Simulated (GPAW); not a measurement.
## 1T-BiTeI monolayer: work function by functional and basis

The cell holds 3 atoms: 1 I, 1 Bi and 1 Te. Its edges and angles: a = 4.419 Å, b = 4.419 Å, c = 21.772 Å, α = 90.0°, β = 90.0°, γ = 120.0°. Vacuum lies along c.

- method: GPAW, PAW setups; slab in vacuum (and 2 further levels or steps)
- program: GPAW 26.7.0
- settings of one run: mode pw, cutoff 400 eV, PBE, k mesh (9, 9), fermi-dirac smearing, smearing width 0.05 eV, nbands 160, dipole on, probe 6.8 Å, vac 9 Å
- cost: 9 runs, 21 min in all on 1 thread of Arm Neoverse V1, shared host (the runs of this entry)
- notes: The levels nearest the Fermi level on the mesh lie 1.51 eV apart, so the slab is gapped there: the smearing puts the Fermi level inside the gap, and from either face the ionisation energy is the work function plus 0.81 eV. Both are Kohn-Sham levels on the mesh, and semilocal gaps are too small, so the affinity tends to come out too large and the ionisation energy too small. Work functions of a gapped slab move with the place of the Fermi level in the gap; over the runs without a planted fault the highest filled level on the mesh lies 5.50 (lcao) to 5.97 eV (vdW-DF2) under the upper vacuum level. The relaxation of atoms and cell ran in a fully periodic cell without the dipole layer, so the atoms of this polar layer felt a small spurious field. The layer’s cell and atoms come from the relaxation; spin-orbit coupling and temperature are left out.
- work function, upper and lower face (Fermi level placed in the gap by the smearing): 4.846 and 5.214 eV
- ionisation energy from the upper face (highest filled level on the mesh): 5.66 eV
- electron affinity from the upper face (lowest empty Kohn-Sham level on the mesh): 4.14 eV
- dipole along the normal: 0.0343 e Å

With plane waves and PBE the ionisation energy from the upper face is 5.66 eV and the Kohn-Sham electron affinity 4.14 eV. The two faces differ by 0.37 eV, the step that the slab's dipole makes (e p/(ε0 A) gives 0.37 eV), so the dipole layer is needed.

[Hosts, paths, dates, database ids (printed as entryN), source tags and the programs' standing remarks are cut or masked in the printed files.]
